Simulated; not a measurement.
# λ, α²F and ρ(T) of Zn-Ta-Zn stack of (100) layers

How good a conductor is Zn-Ta-Zn stack of (100) layers when only phonons scatter, and how much computing does the answer need?

Program: an electronic-structure code. Level of theory: DFT LDA, scalar-relativistic, plane waves, PAW. Results are calculated unless marked as measured.

Report form: the programs' logs are mostly left out.

## (1) Starting point

The cell holds 3 atoms: 2 Zn and 1 Ta. Cell: a = 2.949 Å, b = 2.949 Å, c = 15.170 Å, α = 90.0°, β = 90.0°, γ = 90.0°. Vacuum lies along c.

## (2) Rough relaxation

The start is far from rest, so a relaxation with loose thresholds does the first part.

Contents of input.yaml:

```yaml
crystal:
  lattice:
    - [2.94887, 0.0, 0.0]
    - [0.0, 2.94887, 0.0]
    - [0.0, 0.0, 15.17034]
  atoms:
    - { symbol: Zn, position: [0.0, 0.0, 0.36254959] }
    - { symbol: Ta, position: [0.5, 0.5, 0.5] }
    - { symbol: Zn, position: [0.0, 0.0, 0.63745041] }
  periodic: [true, true, false]
kpoints:
  mp_grid: { grid: [6, 6, 1] }
hamiltonian:
  xc: lda
scf:
  occupations: { method: gaussian, width: 0.1 }
output:
  forces: true
  stress: true
  eigenvalues: true
relax:
  adjacent_minimum: "off"
  f_tol: 0.05
  max_steps: 80
  cell: { stress_2d_tol: 0.02 }
```

On the command line:

```sh
> dft run input.yaml --threads 4 --pin off --max-ram 16384MiB --backend cpu --events-out ev --progress --plain --runs-dir out
```

Wall time 13 s (4 threads of Arm Neoverse V1, shared host); peak memory 0.54 GiB; 46 s of CPU time.

The steps of the relaxation:

| step | energy less that of the first step (eV) | largest force component (eV/Å) | volume (Å³) |
| --- | --- | --- | --- |
| 1 | 0.0000 | 1.5535 | 279.49 |
| 2 | -0.6759 | 0.6705 | 268.38 |
| 3 | -0.8015 | 0.6094 | 246.50 |
| 4 | -0.8503 | 0.0612 | 249.62 |
| 5 | -0.8514 | 0.0058 | 248.32 |
| 6 | -0.8514 | 0.0000 | 248.26 |
| 7* | -0.8502 | 0.0003 | 248.26 |

Relaxation steps marked * repeat the geometry before them on a plane-wave basis chosen anew for their cell, so energy and pressure can jump there.

Forces are held to the 16 operations that the run works with; a distortion that breaks them can't arise in this run.

| cell as run | before | after | change |
| --- | --- | --- | --- |
| a (Å) | 2.949 | 2.779 | -5.8 % |
| b (Å) | 2.949 | 2.779 | -5.8 % |

The atoms that moved most (Å, along periodic axes as changes of fractional coordinates times the final cell, across vacuum about the mean position):

| atom | dx | dy | dz | length |
| --- | --- | --- | --- | --- |
| Zn3 | 0.000 | 0.000 | -0.223 | 0.223 |
| Zn1 | 0.000 | 0.000 | 0.223 | 0.223 |

Final coordinates:

```xyz
3
Lattice="2.7792 0.0000 0.0000 0.0000 2.7792 0.0000 0.0000 0.0000 32.1407" Properties=species:S:1:pos:R:3
Zn    0.0000    0.0000    5.7225
Ta    1.3896    1.3896    7.5852
Zn    0.0000    0.0000    9.4478
```

Numbers from this step:

```yaml
metallic_on_mesh: yes
gap_on_the_k_mesh: 0 eV
```

The relaxation ends with a largest force component of 3.1e-4 eV/Å.

## (3) Relaxation

Lattice constant and positions set the bands and the force constants, so the cell is relaxed first.

input.yaml, the sections that differ from step 2:

```yaml
crystal:
  lattice:
    - [2.7792462278, 0.0, 0.0]
    - [0.0, 2.7792462278, 0.0]
    - [0.0, 0.0, 32.1406778114]
  atoms:
    - { symbol: Zn, position: [0.0, 0.0, 0.1780455798] }
    - { symbol: Ta, position: [0.5, 0.5, 0.2359990677] }
    - { symbol: Zn, position: [0.0, 0.0, 0.2939525557] }
  periodic: [true, true, false]
kpoints:
  mp_grid: { grid: [10, 10, 1] }
relax:
  adjacent_minimum: "off"
  f_tol: 0.005
  max_steps: 80
  cell: { stress_2d_tol: 0.02 }
# hamiltonian, scf, output: as in step 2
```

Elapsed: 16 s, on 4 threads; peak memory 0.57 GiB.

Relaxation path:

| step | energy less that of the first step (eV) | largest force component (eV/Å) | volume (Å³) |
| --- | --- | --- | --- |
| 1 | 0.0000 | 0.0622 | 248.26 |
| 2 | -0.0052 | 0.0093 | 245.39 |
| 3 | -0.0063 | 0.0160 | 242.60 |
| 4 | -0.0064 | 0.0064 | 243.27 |
| 5 | -0.0064 | 0.0001 | 243.23 |
| 6 | -0.0061 | 0.0001 | 243.23 |

The log counts 1 steps on a newly chosen plane-wave basis, not all of them marked here; energy and pressure can jump at such steps.

| cell as run | before | after | change |
| --- | --- | --- | --- |
| a (Å) | 2.779 | 2.751 | -1.0 % |
| b (Å) | 2.779 | 2.751 | -1.0 % |

The atoms that moved most (Å, along periodic axes as changes of fractional coordinates times the final cell, across vacuum about the mean position):

| atom | dx | dy | dz | length |
| --- | --- | --- | --- | --- |
| Zn1 | 0.000 | 0.000 | -0.036 | 0.036 |
| Zn3 | 0.000 | 0.000 | 0.036 | 0.036 |

Final coordinates:

```xyz
3
Lattice="2.7510 0.0000 0.0000 0.0000 2.7510 0.0000 0.0000 0.0000 32.1407" Properties=species:S:1:pos:R:3
Zn    0.0000    0.0000    5.6867
Ta    1.3755    1.3755    7.5852
Zn    0.0000    0.0000    9.4836
```

The relaxation ends with a largest force component of 1.2e-4 eV/Å.

## (4) Tight relaxation

Phonons are second derivatives about the minimum, so the remaining forces must be small: the thresholds are tightened.

Contents of input.yaml:

```yaml
crystal:
  lattice:
    - [2.7509513572, 0.0, 0.0]
    - [0.0, 2.7509513572, 0.0]
    - [0.0, 0.0, 32.1406778114]
  atoms:
    - { symbol: Zn, position: [0.0, 0.0, 0.1769318995] }
    - { symbol: Ta, position: [0.5, 0.5, 0.2359990677] }
    - { symbol: Zn, position: [0.0, 0.0, 0.295066236] }
  periodic: [true, true, false]
kpoints:
  mp_grid: { grid: [9, 9, 1] }
hamiltonian:
  xc: lda
scf:
  occupations: { method: methfessel_paxton, width: 0.2 }
output:
  forces: true
  stress: true
  eigenvalues: true
  write_density: true
  write_potential: true
  elf: true
  volumetric_format: npy
relax:
  adjacent_minimum: "off"
  f_tol: 0.001
  max_steps: 60
  cell: { stress_2d_tol: 0.002 }
```

It took 21 s on 4 threads; peak memory 0.57 GiB.

The steps of the relaxation:

| step | energy less that of the first step (eV) | largest force component (eV/Å) | volume (Å³) |
| --- | --- | --- | --- |
| 1 | 0.0000 | 0.0409 | 243.23 |
| 2 | -0.0022 | 0.0151 | 241.70 |
| 3 | -0.0056 | 0.0522 | 234.84 |
| 4 | -0.0060 | 0.0194 | 235.15 |
| 5 | -0.0061 | 0.0000 | 235.36 |
| 6 | -0.0061 | 0.0000 | 235.31 |
| 7 | -0.0057 | 0.0001 | 235.31 |
| 8 | -0.0057 | 0.0001 | 235.20 |
| 9 | -0.0057 | 0.0001 | 235.20 |

The log counts 2 steps on a newly chosen plane-wave basis, not all of them marked here; energy and pressure can jump at such steps.

| cell as run | before | after | change |
| --- | --- | --- | --- |
| a (Å) | 2.751 | 2.705 | -1.7 % |
| b (Å) | 2.751 | 2.705 | -1.7 % |

The atoms that moved most (Å, along periodic axes as changes of fractional coordinates times the final cell, across vacuum about the mean position):

| atom | dx | dy | dz | length |
| --- | --- | --- | --- | --- |
| Zn3 | 0.000 | 0.000 | 0.062 | 0.062 |
| Zn1 | 0.000 | 0.000 | -0.062 | 0.062 |

Final coordinates:

```xyz
3
Lattice="2.7051 0.0000 0.0000 0.0000 2.7051 0.0000 0.0000 0.0000 32.1407" Properties=species:S:1:pos:R:3
Zn    0.0000    0.0000    5.6251
Ta    1.3526    1.3526    7.5852
Zn    0.0000    0.0000    9.5452
```

ELF in the ca plane at fractional y = 1.000, with atoms of Zn within 0.2 Å of it. It is the smooth field of the valence electrons, not physical close to the nuclei.

Values, 5 rows by 16 columns, each cell a mean:
```
0.00 0.00 0.01 0.08 0.18 0.06 0.22 0.43 0.35 0.06 0.15 0.14 0.03 0.00 0.00 0.00
0.00 0.00 0.01 0.09 0.23 0.22 0.35 0.37 0.39 0.24 0.24 0.15 0.03 0.00 0.00 0.00
0.00 0.00 0.01 0.09 0.27 0.30 0.41 0.38 0.43 0.33 0.30 0.16 0.03 0.00 0.00 0.00
0.00 0.00 0.01 0.09 0.20 0.16 0.30 0.37 0.37 0.17 0.20 0.15 0.03 0.00 0.00 0.00
0.00 0.00 0.01 0.08 0.17 0.03 0.18 0.48 0.35 0.02 0.14 0.13 0.03 0.00 0.00 0.00
```
Columns run along c (16.0 Å, from fractional 0.00 to 0.50 of the cell), rows up along a (2.7 Å). Atoms in or near the plane, at fractional coordinates: Zn at (0.18, 0.00), Zn at (0.30, 0.00).

Electrostatic potential energy in the ca plane at fractional y = 1.000, with atoms of Zn within 0.2 Å of it. With pseudopotentials it is smooth inside the atoms' cores, unlike the true potential.

Ten even steps from '0' (-45 eV) to '9' (0 eV), each cell a mean:
```
99999999999985100379999840003899999999999999
99999999999997422588888873236899999999999999
99999999999998767888888887678999999999999999
99999999999999988998878899889999999999999999
99999999999999888888888888889999999999999999
99999999999998534788888875347999999999999999
99999999999986200489999851014899999999999999
99999999999984000279999840003799999999999999
```
Columns run along c (16.0 Å, from fractional 0.00 to 0.50 of the cell; values clipped at the 3rd and 97th percentile), rows up along a (2.7 Å). Atoms in or near the plane, at fractional coordinates: Zn at (0.18, 0.00), Zn at (0.30, 0.00).

Valence density in the ca plane at fractional y = 1.000, with atoms of Zn within 0.2 Å of it. It is the smooth field of the valence electrons, not physical close to the nuclei.

Ten steps, logarithmic in the rise over the least value, from '0' (0 e/Å³) to '9' (34 e/Å³), each cell a mean:
```
00000000000002587311111126862100000000000000
00000000000001244211111113431000000000000000
00000000000000111111111111110000000000000000
00000000000000011111111111110000000000000000
00000000000000111111111111110000000000000000
00000000000001232111111112321000000000000000
00000000000001476311111125752000000000000000
00000000000002698411111137983100000000000000
```
Columns run along c (16.0 Å, from fractional 0.00 to 0.50 of the cell), rows up along a (2.7 Å). Atoms in or near the plane, at fractional coordinates: Zn at (0.18, 0.00), Zn at (0.30, 0.00).

The relaxation ends with a largest force component of 5.4e-5 eV/Å.

## (5) Lattice stability: q 2×2×1, k 6×6×1

Before any scattering is computed, the phonons show whether the structure is a minimum.

Contents of input.yaml:

```yaml
crystal:
  lattice:
    - [2.7051213561, 0.0, 0.0]
    - [0.0, 2.7051213561, 0.0]
    - [0.0, 0.0, 32.1406778114]
  atoms:
    - { symbol: Zn, position: [0.0, 0.0, 0.1750150771] }
    - { symbol: Ta, position: [0.5, 0.5, 0.2359990677] }
    - { symbol: Zn, position: [0.0, 0.0, 0.2969830584] }
  periodic: [true, true, false]
kpoints:
  mp_grid: { grid: [6, 6, 1] }
hamiltonian:
  xc: lda
scf:
  occupations: { method: methfessel_paxton, width: 0.2 }
output:
  eigenvalues: true
phonons:
  method: dfpt
  qmesh: [2, 2, 1]
  temperatures: { t_max: 1000, t_step: 50 }
  qpath:
    path: [[0.0, 0.0, 0.0], [0.0, 0.5, 0.0], [0.5, 0.5, 0.0], [0.0, 0.0, 0.0]]
    npoints: 10
```

It took 60 s on 4 threads; peak memory 0.75 GiB.

This step gave:

```
zero point energy                                                              : 0.07858 eV/cell
share of imaginary modes in the plain interpolation between solved wavevectors : 0
highest frequency, solved or plainly interpolated                              : 223.1 cm⁻¹
```

Solved on the 2×2×1 mesh alone; all other wavevectors are interpolated. The phonon branches at the labelled points (cm⁻¹):

| point | branch 1 | branch 2 | branch 3 | branch 4 | branch 5 | branch 6 | branch 7 | branch 8 | branch 9 |
| --- | --- | --- | --- | --- | --- | --- | --- | --- | --- |
| Γ | 0 | 0 | 0 | 108 | 108 | 135 | 135 | 149 | 178 |
| halfway | 58 | 61 | 108 | 110 | 128 | 143 | 148 | 176 | 189 |
| X | 90 | 103 | 107 | 108 | 139 | 157 | 173 | 182 | 223 |
| halfway | 116 | 123 | 135 | 145 | 159 | 165 | 174 | 180 | 221 |
| M | 139 | 139 | 146 | 157 | 157 | 172 | 177 | 217 | 217 |
| halfway | 86 | 114 | 130 | 136 | 138 | 145 | 174 | 178 | 191 |
| Γ | 0 | 0 | 0 | 108 | 108 | 135 | 135 | 149 | 178 |

Lowest modes at the softest wavevector of the mesh. The modes at q = (0.500, 0.000, 0.000) (shares of kinetic energy by element, %):

| mode | frequency (cm⁻¹) | Zn % | Ta % |
| --- | --- | --- | --- |
| 1 | 90.1 | 19 | 81 |
| 2 | 103.4 | 0 | 100 |
| 3 | 107.0 | 100 | 0 |
| 4 | 107.9 | 100 | 0 |
| 5 | 139.3 | 72 | 28 |
| 6 | 157.1 | 100 | 0 |

Displacements in mode 1 (90.1 cm⁻¹), the largest set to 1, in the home cell:
```
Zn1  0.57  0.00  0.00
Ta2  0.00  0.00  1.00
Zn3 -0.57  0.00  0.00
```

Displacements in mode 5 (139.3 cm⁻¹), the largest set to 1, in the home cell:
```
Zn1  0.00  0.00  1.00
Ta2  0.53  0.00  0.00
Zn3  0.00  0.00 -1.00
```

Among the solved wavevectors the lowest mode, translations apart, is 90.1 cm⁻¹, so these are real on this k mesh.

## (6) Electron–phonon run: q 3×3×1, k 9×9×1, scattering 12×12×1

Phonons, couplings and the Boltzmann equation in one run.

Edit input.yaml of step 5 so:

```diff
@@ -11,3 +11,3 @@
 kpoints:
-  mp_grid: { grid: [6, 6, 1] }
+  mp_grid: { grid: [9, 9, 1] }
 hamiltonian:
@@ -20,3 +20,3 @@
   method: dfpt
-  qmesh: [2, 2, 1]
+  qmesh: [3, 3, 1]
   temperatures: { t_max: 1000, t_step: 50 }
@@ -25 +25,4 @@
     npoints: 10
+  electrical_resistivity:
+    mesh: [12, 12, 1]
+    temperatures: [20.0, 50.0, 77.0, 100.0, 150.0, 200.0, 300.0, 400.0, 600.0, 800.0]
```

Wall time 4.3 min (4 threads); peak memory 3.5 GiB.

Numbers from this step:

- zero point energy: 0.07689 eV/cell
- highest frequency, solved or plainly interpolated: 236.9 cm⁻¹
- cell height: 32.14 Å
- sheet resistance 300K: 210.3 Ω/square, mean in the plane
- resistivity at 300 K: 67.59 μΩ cm, mean of the axes, of the whole cell with its vacuum
- coupling constant λ: 0.4444
- density of states at the Fermi level: 0.7276 states/eV a spin and cell
- log mean phonon energy ħω_log: 11.24 meV
- transport coupling constant λ_tr: 0.5042, 0.5042, 0 (xx, yy, zz)
- Drude plasma energy: 2.773, 2.773, 0 eV (xx, yy, zz), of the whole cell with its vacuum
- second-moment phonon energy ħω₂: 13.48 meV, from the broadened α²F curve

The self-energy step met imaginary modes, so this run fell back to plain Fourier phonons and is not comparable with runs that kept it. Some states were left unconverged by the eigensolver. By its own test the run is not converged in the mesh. λ = 0.444 and 210 Ω per square at 300 K. The run's own test puts 61 % between its two finest meshes on the component of the resistivity at 300 K that moves most, so it is not converged. By the run's own test λ moves by 31 % between its two finest scattering meshes.

(Continued in part 2 of 2.)

[Logs are printed without paths, hosts, clocks, repeated set-up lines and the standing remarks that a program may print on its own settings, such as how far it seeks lower states.]

[Hosts, paths, dates, database ids (printed as entryN), source tags and the programs' standing remarks are cut or masked in the printed files.]
